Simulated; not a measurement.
# How settings change the result for the unslipped end of a generalised stacking fault on (111) (shuffle set) of a GaAs-GaSb solid solution (48 atoms), part 3 of 3

Aim: see how far forces, energy and pressure of the unslipped end of a generalised stacking fault on (111) (shuffle set) of a GaAs-GaSb solid solution (48 atoms) move when the settings change, and what each change costs. A setting counts as converged where the r.m.s. difference of forces stays under 1 % of the r.m.s. force.

Kohn-Sham DFT, PBE, PAW (set soft_2), plane waves.

The cell: 24 Ga, 10 Sb and 14 As. The host structure and its lattice constant were typed by rule, without a check against the phase diagram. The levels lack spin–orbit coupling.

So far. Step 9 (Functional RPBE): Forces differ from the reference by 9.7 meV/Å r.m.s., 1.9 % of their size; the pressure by +1.8 GPa. Step 10 (Cutoff 250 eV): Forces differ from the reference by 17 meV/Å r.m.s., 3.4 % of their size, over a tolerance of 1 %; the energy by +1048 meV/atom and the pressure by -0.87 GPa. The setting is coarser than the default on purpose.

## Step 11: Another try, on a changed input

The input is spoilt on purpose; the run shows how that looks.

input.yaml reads:

```yaml
crystal:
  lattice:
    - [8.2665, 0.0, 0.0]
    - [0.0, 7.159, 0.0]
    - [0.0, 0.0, 20.24871]
  atoms:
    - { symbol: Ga, position: [0.75173, 0.49949, 0.93768], spin: 2.0 }
    - { symbol: Sb, position: [0.74952, 0.4992, 0.06321] }
    - { symbol: Ga, position: [0.74992, 0.83, 0.10396] }
    - { symbol: As, position: [0.74874, 0.83388, 0.2295] }
    [... 38 atom lines left out ...]
    - { symbol: Ga, position: [0.00202, 0.33333, 0.60397] }
    - { symbol: As, position: [0.99901, 0.33141, 0.72925] }
    - { symbol: Ga, position: [0.0023, 0.66722, 0.77169] }
    - { symbol: As, position: [0.99766, 0.66543, 0.89609] }
    - { symbol: Ga, position: [0.24964, 0.16662, 0.77061] }
    - { symbol: Sb, position: [0.25174, 0.16416, 0.8957] }
kpoints:
  mp_grid: { grid: [2, 2, 1] }
hamiltonian:
  xc: pbe
scf:
  occupations: { method: fermi_dirac, width: 0.05 }
  max_iter: 100
output:
  forces: true
```

Started as:

```console
$ dft run input.yaml --threads 4 --pin off --max-ram 8192MiB --backend cpu --events-out ev --progress --plain --runs-dir out
```

Numbers of over 12 decimals in the logs are rounded to 6 here.

Log:

```text
Error: inconsistent input (magnetization.spin_polarized): false but per-atom `spin:`, `per_species`, `initial_magnetization`, `magnetic_field`, or `spin_locking` is set
```

Wall time 0.02 s (4 threads of Intel Xeon Platinum 8488C (Sapphire Rapids), shared host); peak memory 0.04 GiB.

The run ended with an error.

The program's message: “Error: inconsistent input (magnetization.spin_polarized): false but per-atom `spin:`, `per_species`, `initial_magnetization`, `magnetic_field`, or `spin_locking` is set”

The fault in the input: a moment without spin polarisation (crystal.atoms[0].spin = 2.0 and starting moments = "other"). The fix is to switch spin polarisation on, or take the moment out.

## Step 12: Cost against change

Differences are against the plane-wave reference (Kohn-Sham DFT, PBE, PAW (set soft_2), plane waves), whose r.m.s. force component is 0.501 eV/Å. Energies are set beside the reference only for runs with its functional, potentials and electron count. The program adds a Pulay correction for the finite basis to its stress, so pressure follows the cutoff otherwise than in a code without one. Times are for 4 threads of Intel Xeon Platinum 8488C (Sapphire Rapids), shared host. The reference's time includes Bader charges, the DOS, ELF and grids, which some other runs skip.

```csv
run,"Δ force, r.m.s. (meV/Å)",share of r.m.s. force (%),Δ energy (meV/atom),Δ pressure (GPa),cycles,time,host memory (GiB)
reference,-,-,-,-,8,3.2 min,5.3
support functions low,0.583,0.117,-1.50,0.0037,11,89 s,2.6
dispersion D3(BJ),1.53,0.306,-,-2.29,8,46 s,5.3
Γ point alone,197,39.3,234,0.948,10,11 s,1.8
support functions medium,0.547,0.109,-1.50,0.0047,13,1.7 min,2.6
functional PBEsol,16.6,3.32,-,-2.80,8,46 s,5.3
cutoff 200 eV,60.5,12.1,7633,-0.496,10,19 s,3.1
functional RPBE,9.68,1.93,-,1.76,8,47 s,5.3
cutoff 250 eV,17.1,3.41,1048,-0.874,9,24 s,4.2
```

## Step 13: What the reference run shows

The comparisons rest on this run, so its electronic structure is set out here.

Length of the force by element:

| element | coordination | atoms | mean length of the force (eV/Å) | spread | least | most |
| --- | --- | --- | --- | --- | --- | --- |
| As | all | 14 | 0.199 | 0.0743 | 0.0666 | 0.343 |
| Ga | all | 24 | 1.15 | 0.345 | 0.0713 | 1.56 |
| Sb | all | 10 | 0.272 | 0.0785 | 0.134 | 0.406 |

Löwdin charges by element (they lack the spilled electrons, 0.021 e an atom on average):

```csv
element,coordination,atoms,mean charge (e),spread,least,most
As,all,14,-0.0284,0.0028,-0.0332,-0.024
Ga,all,24,-0.103,0.0937,-0.242,0.0591
Sb,all,10,0.387,0.0052,0.379,0.396
```

Charge against the make-up of the first shell:

```
As neighbours of Ga  atoms  mean charge (e)
                  1      6           -0.236
                  2      6           -0.135
                  3     10           -0.035
                  4      2            0.058
```

Bader charges by element:

| element | coordination | atoms | mean Bader charge (e) | spread | least | most |
| --- | --- | --- | --- | --- | --- | --- |
| As | all | 14 | -0.682 | 0.0033 | -0.686 | -0.674 |
| Ga | all | 24 | 0.526 | 0.0829 | 0.403 | 0.670 |
| Sb | all | 10 | -0.307 | 0.0055 | -0.318 | -0.297 |

Density of states as counts of states in windows of 1 eV (from the Fermi level), total and the larger projections:

```csv
from (eV),to (eV),total,Ga p,As p,Sb p,Ga s,Sb s
-10,-9,9.3,2.5,0.1,0.1,0.8,4.7
-9,-8,0.0,0.0,0.0,0.0,0.0,0.0
-8,-7,0.7,0.0,0.1,0.2,0.4,0.0
-7,-6,26.7,2.0,5.6,5.2,12.2,0.6
-6,-5,10.7,1.1,2.6,1.7,3.8,0.7
-5,-4,5.8,0.7,1.4,1.1,1.7,0.5
-4,-3,27.6,9.8,8.9,6.4,1.5,0.4
-3,-2,32.7,11.2,12.8,7.1,0.8,0.2
-2,-1,31.7,9.6,13.3,7.8,0.4,0.1
-1,0,8.1,1.8,3.6,2.4,0.1,0.0
0,1,3.6,0.8,0.3,0.2,1.3,0.3
1,2,20.8,6.6,3.3,2.4,4.6,0.7
2,3,28.5,8.2,5.5,3.5,5.7,1.3
3,4,27.6,14.9,3.8,2.3,1.7,1.0
4,5,34.0,15.5,5.4,3.6,2.0,0.7
```

Between -26 and -10 eV lie 279 more states.

The stored curve holds about 432 of the 672 electrons; the rest, give or take the few that broadening carries across the Fermi level, lie in deeper levels below its range.

The levels nearest the highest filled one (over half full), pooled over k-points and spins:

| level less the highest filled one (eV) | occupation |
| --- | --- |
| -0.365 | 2 |
| -0.350 | 2 |
| -0.215 | 2.00 |
| -0.0224 | 1.89 |
| -0.0091 | 1.86 |
| 0 | 1.83 |
| 0.187 | 0.416 |
| 0.578 | 0 |
| 0.587 | 0 |
| 0.703 | 0 |
| 0.732 | 0 |
| 0.865 | 0 |

Electrostatic potential energy in the cb plane at fractional x = 0.000, with atoms of Ga and Sb and As within 0.2 Å of it. With pseudopotentials it is smooth inside the atoms' cores, unlike the true potential.

Values in eV, 10 rows by 16 columns, each cell a mean:
```
  1  11  12  11  11   8 -11  -8  -4 -16  -1  11  11  11  11  10
  9  12  10   5   9   5  -1   6   7   1   8  11  10   6   9   8
 11  11   3 -13  -1 -11 -15   6  11  11  11  11   5 -13  -2  -1
 11  11   1 -15  -4 -13 -16   5  11  11  11  11   4 -14  -5   0
  9  11   7  -2   6  -1  -4   9  11  10   9  11   8  -2   6   3
 -7   6  -3   1  11  10  10  11  11   2  -7   6  -2   1  11  11
-14   0   6   0  11  12  11  11  10  -6 -15  -1   5   0  10  12
 -8   6  -3   1  11  11  11  11  10   0  -8   6  -3   0  11  11
  5  11   9  10  11  10   2   3   4  -7   4  11   9  10  11  11
 -1  11  12  12  12   8 -12 -10  -7 -17  -4  11  12  12  12   9
```
Columns run along c (16.0 Å, from fractional 0.10 to 0.89 of the cell; values clipped at the 3rd and 97th percentile), rows up along b (7.2 Å). Atoms in or near the plane, at fractional coordinates: As at (0.23, 0.33), Ga at (0.27, 0.67), Sb at (0.40, 0.67), Ga at (0.44, 0.00), Sb at (0.56, 0.00), Ga at (0.60, 0.33), As at (0.73, 0.33), Ga at (0.77, 0.67).

ELF in the cb plane at fractional x = 0.000, with atoms of Ga and Sb and As within 0.2 Å of it. It is the smooth field of the valence electrons, not physical close to the nuclei.

Ten even steps from '0' (0.00) to '9' (0.76), each cell a mean:
```
00000000133200248520024530000000000013310025
00111001255422347643245520000111100124432235
12222223578765445655556410001233222357875434
23333356655677532345554200012333334678999742
33212358531246520012221000013321235887678741
33100258410024520000000000023311026984247741
33111258410024520000000000023311026983237741
43211358531135520000010000023321236986568740
67543356654456410001222211246654334677788620
89996423455664200012333334679998632346665310
87898410123321000023332336888899731012222100
53477510000000000023210137974358730000000000
32377510000000000023202037973247730000000000
54577410000000000134310137974368630000000000
77886300001121111356543336887788520000122111
67764100012333334567777533467776310001333323
34431000023333357654457631123443100013333335
00000000123211258530025630000110000013321135
00000000123211148510014530000000000013311125
```
Columns run along c (16.0 Å, from fractional 0.21 to 1.00 of the cell), rows up along b (7.2 Å). Atoms in or near the plane, at fractional coordinates: Ga at (0.94, 0.00), As at (0.23, 0.33), Ga at (0.27, 0.67), Sb at (0.40, 0.67), Ga at (0.44, 0.00), Sb at (0.56, 0.00), Ga at (0.60, 0.33), As at (0.73, 0.33), Ga at (0.77, 0.67), As at (0.90, 0.67).

Mean Löwdin charges: As -0.03, Ga -0.10, Sb +0.39 e. Charges this small depend on the projection, at times even in sign. The charge on Ga changes by +0.099 e for each As neighbour that takes the place of another kind, on average. Mean Bader charges: As -0.68, Ga +0.53, Sb -0.31 e. Just under the Fermi level the largest share is As p (44 % of the projected weight), just over it Ga s (43 % of the projected weight).

## Step 14: Local order

Bonds and neighbours are counted at the geometry of the runs.

Density 5.46 g/cm³, 24.96 Å³ an atom.

Pair distribution functions g(r), in bins of 0.2 Å:

| r (Å) | total | Ga-Ga | Ga-As | Ga-Sb | As-As | As-Sb | Sb-Sb |
| --- | --- | --- | --- | --- | --- | --- | --- |
| 2.50 | 6.20 | 0.00 | 12.40 | 12.40 | 0.00 | 0.00 | 0.00 |
| 2.70 | 0.00 | 0.00 | 0.00 | 0.00 | 0.00 | 0.00 | 0.00 |
| 2.90 | 0.00 | 0.00 | 0.00 | 0.00 | 0.00 | 0.00 | 0.00 |
| 3.10 | 0.00 | 0.00 | 0.00 | 0.00 | 0.00 | 0.00 | 0.00 |
| 3.30 | 0.00 | 0.00 | 0.00 | 0.00 | 0.00 | 0.00 | 0.00 |
| 3.50 | 0.00 | 0.00 | 0.00 | 0.00 | 0.00 | 0.00 | 0.00 |
| 3.70 | 0.00 | 0.00 | 0.00 | 0.00 | 0.00 | 0.00 | 0.00 |
| 3.90 | 0.00 | 0.00 | 0.00 | 0.00 | 0.00 | 0.00 | 0.00 |
| 4.10 | 7.00 | 13.95 | 0.00 | 0.00 | 13.70 | 14.40 | 13.40 |
| 4.30 | 0.00 | 0.00 | 0.00 | 0.00 | 0.00 | 0.00 | 0.00 |
| 4.50 | 0.00 | 0.00 | 0.00 | 0.00 | 0.00 | 0.00 | 0.00 |
| 4.70 | 0.00 | 0.00 | 0.00 | 0.00 | 0.00 | 0.00 | 0.00 |
| 4.90 | 5.10 | 0.00 | 10.15 | 10.15 | 0.00 | 0.00 | 0.00 |
| 5.10 | 0.00 | 0.00 | 0.00 | 0.00 | 0.00 | 0.00 | 0.00 |
| 5.30 | 0.00 | 0.00 | 0.00 | 0.00 | 0.00 | 0.00 | 0.00 |
| 5.50 | 0.00 | 0.00 | 0.00 | 0.00 | 0.00 | 0.00 | 0.00 |
| 5.70 | 0.00 | 0.00 | 0.00 | 0.00 | 0.00 | 0.00 | 0.00 |
| 5.90 | 1.75 | 3.49 | 0.00 | 0.00 | 3.27 | 3.79 | 3.06 |
| 6.10 | 0.00 | 0.00 | 0.00 | 0.00 | 0.00 | 0.00 | 0.00 |
| 6.30 | 2.92 | 0.00 | 5.85 | 5.85 | 0.00 | 0.00 | 0.00 |
| 6.50 | 0.01 | 0.00 | 0.03 | 0.00 | 0.00 | 0.00 | 0.00 |
| 6.70 | 0.00 | 0.00 | 0.00 | 0.00 | 0.00 | 0.00 | 0.00 |
| 6.90 | 0.00 | 0.00 | 0.00 | 0.00 | 0.00 | 0.00 | 0.00 |
| 7.10 | 4.64 | 9.25 | 0.00 | 0.00 | 9.50 | 9.05 | 9.65 |
| 7.30 | 0.01 | 0.03 | 0.00 | 0.00 | 0.00 | 0.00 | 0.00 |
| 7.50 | 1.89 | 0.00 | 3.79 | 3.74 | 0.00 | 0.00 | 0.00 |
| 7.70 | 0.88 | 0.00 | 1.74 | 1.77 | 0.00 | 0.00 | 0.00 |
| 7.90 | 0.00 | 0.00 | 0.00 | 0.00 | 0.00 | 0.00 | 0.00 |

Bonds by pair of elements; cutoffs follow the first minimum of g(r), held within bounds set by covalent radii, and pairs that aren't listed don't count as bonded:

```
pair A-B  cutoff (Å)  bonds  mean length (Å)  spread (Å)  shortest (Å)  B about A  A about B
   Ga-As        2.98     56             2.53       0.015          2.50       2.33          4
   Ga-Sb        3.05     40             2.53       0.015          2.50       1.67          4
```

How many atoms have how many bonded neighbours:

```csv
element,mean,4
As,4,14
Ga,4,24
Sb,4,10
```

Rings of the network by King's shortest-path rule, up to 12 atoms, one path for each pair of neighbours; H, halogens, alkali and alkaline-earth atoms are left out, and the last column divides by all other atoms, bonded or not:

| ring size (atoms) | rings | per network atom |
| --- | --- | --- |
| 6 | 95 | 1.98 |

With the cutoffs above, all As atoms have 4, all Ga atoms have 4 and all Sb atoms have 4 bonded neighbours. All rings counted have 6 atoms.

Local excerpt of 8 atoms (numbers count through the whole input) about As46, picked at random; x, y, z are measured from there.

| atom | x | y | z | distance (Å) | bonds | Löwdin charge (e) | Fx | Fy | Fz (eV/Å) |
| --- | --- | --- | --- | --- | --- | --- | --- | --- | --- |
| As46 | 0.00 | 0.00 | 0.00 | 0.00 | 4 | -0.02 | 0.30 | 0.08 | 0.04 |
| Ga1 | -2.03 | -1.19 | 0.84 | 2.50 | 4 | -0.23 | 0.77 | 0.53 | -0.32 |
| Ga45 | 0.04 | 0.01 | -2.52 | 2.52 | 4 | -0.04 | 0.70 | -0.60 | 0.26 |
| Ga21 | 0.04 | 2.39 | 0.85 | 2.54 | 4 | -0.24 | -0.20 | -1.09 | -0.56 |
| Ga5 | 2.09 | -1.19 | 0.84 | 2.55 | 4 | -0.13 | -1.06 | 0.46 | 0.69 |
| Sb38 | -4.11 | 0.01 | -0.01 | 4.11 | 4 | 0.39 | 0.05 | -0.03 | 0.26 |
| Sb40 | -2.05 | -3.57 | 0.00 | 4.12 | 4 | 0.38 | 0.24 | -0.05 | -0.11 |
| As6 | 2.09 | -1.19 | 3.35 | 4.13 | 4 | -0.03 | -0.06 | -0.04 | 0.18 |

The column of bonds counts only the pairs Ga-As within 2.98 Å, Ga-Sb within 3.05 Å; other neighbours, such as metal atoms beside each other in a compound, aren't counted, and periodic images can show an atom twice.

## Step 15: Results

```yaml
free_energy_per_atom: -4658.9918 eV/atom
density: 5.46 g/cm³
pressure: 3.615 GPa
r_m_s_force_component: 0.5006 eV/Å
wall_time_of_the_9_dft_runs: 9.6 min
```

No finished run tests a higher cutoff or a denser k-mesh on its own, so convergence there is open, and in a cell without a clear gap sampling can be the largest error. Of the numerical variants, support functions medium (0.11 %) and support functions low (0.12 %) stay within 1 % of the reference; cutoff 250 eV (3.4 %), cutoff 200 eV (12 %) and Γ point alone (39 %) lie over 1 %. Among the changes of functional, dispersion, potentials or spin set against this reference, functional PBEsol moves the forces most, by 17 meV/Å r.m.s. (3.3 %). Differences between support functions and plane waves include what basis error the plane-wave run still has.

Levels near the Fermi energy are neither full nor empty under the smearing, so no gap is quoted. With the cutoffs above, all As atoms have 4, all Ga atoms have 4 and all Sb atoms have 4 bonded neighbours.

What to keep in mind: The geometry was built by rule, was displaced at random and isn't relaxed at this level: its force components are 0.50 eV/Å r.m.s. The pressure of 3.6 GPa belongs to a cell and atoms that aren't relaxed at this level.

[Logs are printed without paths, hosts, clocks, repeated set-up lines and the standing remarks that a program may print on its own settings, such as how far it seeks lower states.]

[Hosts, paths, dates, database ids (printed as entryN), source tags and the programs' standing remarks are cut or masked in the printed files.]
